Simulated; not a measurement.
An input for the program (GaSe (GaSe-type monolayer)):

```yaml
crystal:
  lattice:
    - [3.8168664122, 0.0, 0.0]
    - [-1.9084332061, 3.3055032758, 0.0]
    - [0.0, 0.0, 32.6337119992]
  atoms:
    - { symbol: Ga, position: [0.3333333333, 0.6666666667, 0.3748946219] }
    - { symbol: Ga, position: [0.3333333333, 0.6666666667, 0.2992548589] }
    - { symbol: Se, position: [0.6666666667, 0.3333333333, 0.4107674101] }
    - { symbol: Se, position: [0.6666666667, 0.3333333333, 0.2633820707] }
  periodic: [true, true, false]
kpoints:
  mp_grid: { grid: [6, 6, 1] }
  band_path:
    path:
      - [0.0, 0.0, 0.0]
      - [0.5, 0.0, 0.0]
      - [0.3333333333, 0.3333333333, 0.0]
      - [0.0833333333, 0.0833333333, 0.0]
    npoints: 1
hamiltonian:
  xc: hf
scf:
  occupations: { method: fixed }
  n_extra_bands: 5
output:
  eigenvalues: true
```

```sh
dft run input.yaml --threads 2 --pin off --max-ram 92160MiB --backend cuda --events-out ev --progress --plain --runs-dir out --devices 1 --max-vram 13GiB  # rebuilt from the run's record
```

How long will it take on 1 × NVIDIA H100 80GB HBM3 (shared by 6 runs) with 2 threads of AMD EPYC 7R13 (Zen 3), shared host, and how much memory?

It took 32 s; on shared hardware allow 16 s to 63 s. Peak host memory was 1.9 GiB. The sizes that set the cost: 8029 plane waves a state, 7 irreducible k points and 24 SCF cycles.

Exact exchange couples every pair of k points and filled bands, so it costs far more than a semilocal run.

[Paths, hosts, dates, memory and timing lines, banners, echoed tables and standing remarks are left out of the program output.]

[Logs are printed without paths, hosts, clocks, repeated set-up lines and the standing remarks that a program may print on its own settings, such as how far it seeks lower states.]

[Runs of the session that timed out or met a known fault of the program may be left out.]

[Cells called generated may have been cut or substituted from an entry of the Crystallography Open Database or the Materials Project.]

[Hosts, paths, dates, database ids (printed as entryN), source tags and the programs' standing remarks are cut or masked in the printed files.]
